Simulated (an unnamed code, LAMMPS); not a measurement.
# Site preference of a vacancy of Al in glassy 85GeO2-15Al2O3 (mol %) (86 atoms), part 3 of 4

Aim: make a vacancy of Al at several sites of glassy 85GeO2-15Al2O3 (mol %) (86 atoms), relax each, and compare their energies.

unnamed code; Kohn-Sham DFT, PBEsol, PAW (set soft_2), plane waves.

The cell: 22 Ge, 8 Al and 56 O. The quench rate of 25 K/ps is many orders above laboratory rates. The network of bonds at the start is that of the classical potential that made the cell. Sampling is at Γ alone, for a cell whose shortest periodic width is 11 Å.

So far. Step 2 (Single point at the start): The r.m.s. force at the start is 0.75 eV/Å. Step 3 (Relaxation): The relaxation converged after 15 steps, 7.08 eV below its start, with a largest force component of 0.025 eV/Å.

**5. Vacancy of Al, site Al24**

The site has 4 bonded neighbours (O4) at 1.78 Å on average, by cutoffs that count no bonds between two metal atoms or like ions. The change is made in the relaxed cell and the atoms are relaxed again, with spin allowed.

input.yaml

```yaml
crystal:
  lattice:
    - [10.61135, 0.0, 0.0]
    - [0.0, 10.61135, 0.0]
    - [0.0, 0.0, 10.61135]
  atoms:
    [... atom lines 1 to 20 left out ...]
    - { symbol: Ge, position: [0.27846, 0.17974, 0.64962] }
    - { symbol: Ge, position: [0.40696, 0.18632, 0.38007] }
    - { symbol: Al, position: [0.41729, 0.80905, 0.58109] }
    - { symbol: Al, position: [0.34051, 0.98176, 0.01147] }
    - { symbol: Al, position: [0.1381, 0.24686, 0.2117] }
    - { symbol: Al, position: [0.04622, 0.88938, 0.92316] }
    - { symbol: Al, position: [0.56486, 0.4766, 0.82382] }
    [... atom lines 28 to 85 left out ...]
magnetization:
  spin_polarized: true
kpoints:
  mp_grid: { grid: [1, 1, 1] }
hamiltonian:
  xc: pbesol
scf:
  occupations: { method: fermi_dirac, width: 0.025 }
  lower_state_search: "off"
output:
  forces: true
  eigenvalues: true
relax:
  f_tol: 0.05
  max_steps: 90
```

On the command line:

```sh
$ dft run input.yaml --threads 4 --pin off --max-ram 8192MiB --backend cpu --events-out ev --progress --plain --runs-dir out
```

Numbers of over 12 decimals in the logs are rounded to 6 here.

Output:

```text
[...]
Crystal: 85 atoms, lattice volume = 1194.846 Å³
Basis set: ecut = 420 eV, 23439 PW (Γ), exchange–correlation on 144×144×144 points (8 copies of the dense FFT grid, shifted against one another)
Bands: 419, of which v1, the nominal top of the filled ones, is band 333 counted from 1 (332 counted from 0)
Symmetry: 1 space group operations
[...]
k-points: 1
[...]
Starting moments: Σ|m| = 2.4 μB on 4 of 85 sites
[...]
SCF iter   1: F=—  HF=-128684.206035 eV  |F-HF|=—  |Δ(HF+E_count)|=         —  Δρ=5.20e-2 (↑4.66e-2 ↓5.20e-2)  dr2=8.81e1  dr2_m=1.82e0  M=3.000 μB ∫|m|=3.240 μB  β_m=0.30  ethr=3.10e-3  ⟨swp⟩=6.0  Hψ=3092  notcnv=0  defer=64
[...]
spin=Collinear: Resta preconditioning applied to the charge; magnetization (m = ρ↑ − ρ↓) channel mixes plain (no charge-response kernel on spin).
SCF iter   2: F=—  HF=-128668.519304 eV  |F-HF|=—  |Δ(HF+E_count)|=    1.57e1  Δρ=3.88e-2 (↑3.02e-2 ↓3.88e-2)  dr2=5.10e1  dr2_m=9.77e-1  M=1.519 μB ∫|m|=1.958 μB  β_m=0.30  ethr=3.10e-3  ⟨swp⟩=2.0  Hψ=1391  notcnv=0  defer=158
SCF iter   3: F=—  HF=-128666.019708 eV  |F-HF|=—  |Δ(HF+E_count)|=    2.50e0  Δρ=3.50e-2 (↑2.14e-2 ↓3.50e-2)  dr2=3.18e1  dr2_m=1.64e0  M=3.000 μB ∫|m|=3.222 μB  β_m=0.30  ethr=3.10e-3  ⟨swp⟩=2.5  Hψ=1426  notcnv=0  defer=156
[...]
SCF iter  17: F=—  HF=-128659.920146 eV  |F-HF|=—  |Δ(HF+E_count)|=   3.14e-1  Δρ=1.37e-2 (↑2.91e-3 ↓1.37e-2)  dr2=5.68e0  dr2_m=3.49e-1  M=2.992 μB ∫|m|=3.211 μB  β_m=0.30  ethr=1.19e-4  ⟨swp⟩=2.0  Hψ=1200  notcnv=0  defer=156
[...]
spin-set hold released at iteration 17 (site moments' squared step at or under half its running peak, from the soft ceiling on): the magnetisation degrees of freedom join the quasi-Newton model from the next iteration; the mixer history was flushed
SCF iter  18: F=—  HF=-128661.790869 eV  |F-HF|=—  |Δ(HF+E_count)|=    1.87e0  Δρ=3.06e-2 (↑1.57e-2 ↓3.06e-2)  dr2=3.40e1  dr2_m=1.47e0  M=1.138 μB ∫|m|=1.698 μB  β_m=0.16  ethr=1.19e-4  ⟨swp⟩=3.5  Hψ=1534  notcnv=0  defer=156  recentre
SCF iter  19: F=—  HF=-128659.918742 eV  |F-HF|=—  |Δ(HF+E_count)|=    1.87e0  Δρ=1.50e-2 (↑2.28e-3 ↓1.50e-2)  dr2=4.14e0  dr2_m=7.12e-1  M=2.803 μB ∫|m|=3.057 μB  β_m=0.13  ethr=1.19e-4  ⟨swp⟩=3.5  Hψ=1380  notcnv=0  defer=156
[...]
SCF iter  42: F=-128659.856863 eV  HF=-128659.856910 eV  |F-HF|=4.70e-5  |Δ(HF+E_count)|=   1.40e-6  Δρ=5.66e-5 (↑8.60e-6 ↓5.66e-5)  dr2=5.63e-5  dr2_m=8.34e-6  M=2.999 μB ∫|m|=3.221 μB  β_m=0.23  ethr=4.40e-9  ⟨swp⟩=2.0  Hψ=2234  notcnv=0
SCF iter  43: F=-128659.856908 eV  HF=-128659.856909 eV  |F-HF|=6.89e-7  |Δ(HF+E_count)|=   1.48e-6  Δρ=1.70e-5 (↑8.06e-6 ↓1.70e-5)  dr2=2.78e-6  dr2_m=1.03e-6  M=2.999 μB ∫|m|=3.221 μB  ethr=4.40e-9  ⟨swp⟩=1.5  Hψ=1819  notcnv=0
SCF 1 converged in 43 iterations: F = -128659.856908 eV  dr2 = 2.78e-6
[...]
relax step   1: F+E_penalty+E_count = -128659.85690827 eV  Δ(F+E_penalty+E_count) = +0.000e0 eV  max|allowed force component| = 1.956e0 eV/Å  Δτ_max = 0.0000 Å  (43 SCF iters, dr2 threshold 6.25e-5 eV, accepted)
[... from here on, the SCF cycles and remarks between the steps are left out ...]
relax step   2: F+E_penalty+E_count = -128660.39840493 eV  Δ(F+E_penalty+E_count) = -5.415e-1 eV  max|allowed force component| = 1.366e0 eV/Å  Δτ_max = 0.1892 Å  (19 SCF iters, dr2 threshold 1.00e-4 eV, accepted)
relax step   3: F+E_penalty+E_count = -128660.75524233 eV  Δ(F+E_penalty+E_count) = -3.568e-1 eV  max|allowed force component| = 3.190e-1 eV/Å  Δτ_max = 0.1952 Å  (15 SCF iters, dr2 threshold 1.00e-4 eV, accepted)
relax step   4: F+E_penalty+E_count = -128660.87815296 eV  Δ(F+E_penalty+E_count) = -1.229e-1 eV  max|allowed force component| = 4.257e-1 eV/Å  Δτ_max = 0.1947 Å  (18 SCF iters, dr2 threshold 6.36e-6 eV, accepted)
relax step   5: F+E_penalty+E_count = -128661.01820937 eV  Δ(F+E_penalty+E_count) = -1.401e-1 eV  max|allowed force component| = 3.636e-1 eV/Å  Δτ_max = 0.1950 Å  (15 SCF iters, dr2 threshold 1.13e-5 eV, accepted)
relax step   6: F+E_penalty+E_count = -128661.16423250 eV  Δ(F+E_penalty+E_count) = -1.460e-1 eV  max|allowed force component| = 3.391e-1 eV/Å  Δτ_max = 0.1950 Å  (13 SCF iters, dr2 threshold 9.65e-5 eV, accepted)
relax step   7: F+E_penalty+E_count = -128661.30136140 eV  Δ(F+E_penalty+E_count) = -1.371e-1 eV  max|allowed force component| = 2.735e-1 eV/Å  Δτ_max = 0.1952 Å  (14 SCF iters, dr2 threshold 8.39e-5 eV, accepted)
relax step   8: F+E_penalty+E_count = -128661.45371451 eV  Δ(F+E_penalty+E_count) = -1.524e-1 eV  max|allowed force component| = 1.867e-1 eV/Å  Δτ_max = 0.1952 Å  (14 SCF iters, dr2 threshold 4.87e-5 eV, accepted)
relax step   9: F+E_penalty+E_count = -128661.63753005 eV  Δ(F+E_penalty+E_count) = -1.838e-1 eV  max|allowed force component| = 3.988e-1 eV/Å  Δτ_max = 0.1951 Å  (15 SCF iters, dr2 threshold 1.62e-5 eV, accepted)
[...]
relax step  16: F+E_penalty+E_count = -128662.03073025 eV  Δ(F+E_penalty+E_count) = -2.740e-2 eV  max|allowed force component| = 1.704e-1 eV/Å  Δτ_max = 0.2000 Å  (15 SCF iters, accepted)
relax step  17: F+E_penalty+E_count = -128662.05288672 eV  Δ(F+E_penalty+E_count) = -2.216e-2 eV  max|allowed force component| = 1.199e-1 eV/Å  Δτ_max = 0.0661 Å  (10 SCF iters, dr2 threshold 4.13e-6 eV, accepted)
relax step  18: F+E_penalty+E_count = -128662.06944884 eV  Δ(F+E_penalty+E_count) = -1.656e-2 eV  max|allowed force component| = 1.225e-1 eV/Å  Δτ_max = 0.2000 Å  (11 SCF iters, dr2 threshold 7.13e-6 eV, accepted)
relax step  19: F+E_penalty+E_count = -128662.08259855 eV  Δ(F+E_penalty+E_count) = -1.315e-2 eV  max|allowed force component| = 6.942e-2 eV/Å  Δτ_max = 0.0267 Å  (9 SCF iters, dr2 threshold 7.43e-6 eV, accepted)
relax step  20: F+E_penalty+E_count = -128662.07659627 eV  Δ(F+E_penalty+E_count) = +6.002e-3 eV  max|allowed force component| = 2.847e-1 eV/Å  Δτ_max = 0.2000 Å  (14 SCF iters, rejected (line search))
relax step  21: F+E_penalty+E_count = -128662.09918137 eV  Δ(F+E_penalty+E_count) = -1.658e-2 eV  max|allowed force component| = 7.119e-2 eV/Å  Δτ_max = 0.0974 Å  (14 SCF iters, accepted)
relax step  22: F+E_penalty+E_count = -128662.11107197 eV  Δ(F+E_penalty+E_count) = -1.189e-2 eV  max|allowed force component| = 1.298e-1 eV/Å  Δτ_max = 0.0974 Å  (14 SCF iters, accepted)
relax step  23: F+E_penalty+E_count = -128662.14175511 eV  Δ(F+E_penalty+E_count) = -3.068e-2 eV  max|allowed force component| = 1.882e-1 eV/Å  Δτ_max = 0.1463 Å  (10 SCF iters, dr2 threshold 1.69e-5 eV, accepted)
relax step  24: F+E_penalty+E_count = -128662.07307324 eV  Δ(F+E_penalty+E_count) = +6.868e-2 eV  max|allowed force component| = 1.143e0 eV/Å  Δτ_max = 0.2000 Å  (12 SCF iters, dr2 threshold 3.54e-5 eV, rejected (line search))
relax step  25: F+E_penalty+E_count = -128662.20404581 eV  Δ(F+E_penalty+E_count) = -6.229e-2 eV  max|allowed force component| = 3.512e-1 eV/Å  Δτ_max = 0.0951 Å  (16 SCF iters, accepted)
relax step  26: F+E_penalty+E_count = -128662.27044666 eV  Δ(F+E_penalty+E_count) = -6.640e-2 eV  max|allowed force component| = 2.354e-1 eV/Å  Δτ_max = 0.0993 Å  (11 SCF iters, dr2 threshold 1.00e-4 eV, accepted)
relax step  27: F+E_penalty+E_count = -128662.32403485 eV  Δ(F+E_penalty+E_count) = -5.359e-2 eV  max|allowed force component| = 3.830e-1 eV/Å  Δτ_max = 0.1426 Å  (10 SCF iters, dr2 threshold 2.49e-5 eV, accepted)
relax step  28: F+E_penalty+E_count = -128662.41904388 eV  Δ(F+E_penalty+E_count) = -9.501e-2 eV  max|allowed force component| = 3.675e-1 eV/Å  Δτ_max = 0.2000 Å  (14 SCF iters, dr2 threshold 6.59e-5 eV, accepted)
relax step  29: F+E_penalty+E_count = -128662.48569412 eV  Δ(F+E_penalty+E_count) = -6.665e-2 eV  max|allowed force component| = 4.572e-1 eV/Å  Δτ_max = 0.1472 Å  (10 SCF iters, dr2 threshold 1.00e-4 eV, accepted)
relax step  30: F+E_penalty+E_count = -128662.57622953 eV  Δ(F+E_penalty+E_count) = -9.054e-2 eV  max|allowed force component| = 3.633e-1 eV/Å  Δτ_max = 0.1964 Å  (10 SCF iters, dr2 threshold 1.00e-4 eV, accepted)
relax step  31: F+E_penalty+E_count = -128662.63064294 eV  Δ(F+E_penalty+E_count) = -5.441e-2 eV  max|allowed force component| = 3.855e-1 eV/Å  Δτ_max = 0.1368 Å  (10 SCF iters, dr2 threshold 8.33e-5 eV, accepted)
relax step  32: F+E_penalty+E_count = -128662.63315745 eV  Δ(F+E_penalty+E_count) = -2.515e-3 eV  max|allowed force component| = 3.786e-1 eV/Å  Δτ_max = 0.2000 Å  (12 SCF iters, dr2 threshold 9.38e-5 eV, accepted)
relax step  33: F+E_penalty+E_count = -128662.71474526 eV  Δ(F+E_penalty+E_count) = -8.159e-2 eV  max|allowed force component| = 1.982e-1 eV/Å  Δτ_max = 0.0751 Å  (9 SCF iters, dr2 threshold 1.00e-4 eV, accepted)
relax step  34: F+E_penalty+E_count = -128662.63214379 eV  Δ(F+E_penalty+E_count) = +8.260e-2 eV  max|allowed force component| = 3.754e-1 eV/Å  Δτ_max = 0.2000 Å  (12 SCF iters, dr2 threshold 1.08e-5 eV, rejected (line search))
relax step  35: F+E_penalty+E_count = -128662.73199858 eV  Δ(F+E_penalty+E_count) = -1.725e-2 eV  max|allowed force component| = 1.361e-1 eV/Å  Δτ_max = 0.0646 Å  (17 SCF iters, accepted)
relax step  36: F+E_penalty+E_count = -128662.72663890 eV  Δ(F+E_penalty+E_count) = +5.360e-3 eV  max|allowed force component| = 1.356e-1 eV/Å  Δτ_max = 0.1000 Å  (12 SCF iters, dr2 threshold 5.07e-6 eV, rejected (line search))
relax step  37: F+E_penalty+E_count = -128662.74070320 eV  Δ(F+E_penalty+E_count) = -8.705e-3 eV  max|allowed force component| = 3.307e-2 eV/Å  Δτ_max = 0.0493 Å  (15 SCF iters, accepted)
SCF converged after 15 iterations
Magnetization: 2.9751 μB (333.9876 up, 331.0124 down)
Absolute magnetization: 3.2429 μB (∫|ρ↑−ρ↓|, with the PAW one-centre terms)
[...]
Per-site moments (μB) at R_I (Å): [(-0.00259982, 0.717762), (0.000138279, 0.717675), (-0.000614885, 0.722031), (-8.872798812623068e-5, 0.708971), (-0.000728164, [...]
Free energy (F): -128662.740703 eV
[...]
Internal energy: -128662.729719 eV  (E = F + TS)
E sigma→0 (E₀):  -128662.735211 eV
Entropy (-TS):   -0.010985 eV (-0.129 meV/atom)
Fermi energy:    3.317002 eV
[...]
Σ components = -128662.740703   (vs F -128662.740703, Δ=0.00e0)
--- Forces (eV/Å), atoms counted from 1 ---
  atom   1  Ge    -0.02064456     0.01928135     0.00291682
  atom   2  Ge    -0.00803671    -0.00385381    -0.00006751
  atom   3  Ge     0.00438130     0.01749601    -0.00939752
  atom   4  Ge    -0.00312992    -0.01520764    -0.00817676
[...]
atom  85  O      0.01359758    -0.00366601     0.00247903
  max |Σ_I F_I| component: 3.93e-5 eV/Å
--- Band table (eV) ---
[...]
--- Relaxed structure (37 steps of the walk, 32 accepted, 0 SCFs on fresh bases) ---
  F+E_penalty+E_count = -128662.74070320 eV   max|allowed force component| = 3.307e-2 eV/Å
  atoms:
    - { symbol: Ge, position: [0.754984, 0.298354, 0.413016] }
    - { symbol: Ge, position: [0.281658, 0.464777, 0.680522] }
    - { symbol: Ge, position: [0.802657, 0.548115, 0.107787] }
    - { symbol: Ge, position: [0.491394, 0.023810, 0.783236] }
[...]
- { symbol: O, position: [0.548254, 0.715811, 0.567291] }
```

Wall time 33 min (4 threads of Arm Neoverse V1, shared host); peak memory 2.7 GiB.

The relaxation converged after 37 steps, 2.88 eV below its start, with a largest force component of 0.033 eV/Å.

The surroundings of the place of the removed atom, after relaxation: 12 atoms, nearest first, with positions taken from that point. Atoms keep their numbers of the cell before the removal, where the removed atom was number 24.

```
atom      x      y      z  distance (Å)  bonds  moment (μB)
 O75   0.46  -1.48  -1.04          1.86      2         0.34
 O71   1.25   1.33  -0.88          2.03      2         0.08
 O73   0.34   1.47   1.45          2.09      1         0.73
 O68  -2.29  -0.24   1.04          2.53      2         0.02
Ge12  -0.09  -0.64  -2.52          2.60      4         0.00
 O61   1.18  -1.12   2.23          2.76      2         0.01
 Ge1   0.43   0.34   2.83          2.88      4         0.00
 O34  -1.07   0.80  -2.58          2.91      2         0.00
 O66  -0.55  -2.79   0.70          2.93      2         0.29
 Ge3   0.94   2.99  -0.41          3.16      4         0.00
 Ge7   2.51   0.66  -1.95          3.25      4         0.00
Al30   0.75  -3.20  -0.46          3.32      5         0.00
```

The column of bonds counts only the pairs O-Ge within 2.23 Å, O-Al within 2.43 Å; other neighbours, such as metal atoms beside each other in a compound, aren't counted, and periodic images can show an atom twice.

The largest move is 1.94 Å, by O61.

**6. Vacancy of Al, site Al30**

The site has 5 bonded neighbours (O5) at 1.89 Å on average. 

Input and log are left out; they have the form of those shown for this kind of step.

Wall time 29 min (4 threads of Arm Neoverse V1, shared host); peak memory 2.7 GiB; 1.9 h of CPU time.

The relaxation converged after 30 steps, 2.87 eV below its start, with a largest force component of 0.035 eV/Å.

[end of part 3 of 4]

[Logs are printed without paths, hosts, clocks, repeated set-up lines and the standing remarks that a program may print on its own settings, such as how far it seeks lower states.]

[Hosts, paths, dates, database ids (printed as entryN), source tags and the programs' standing remarks are cut or masked in the printed files.]
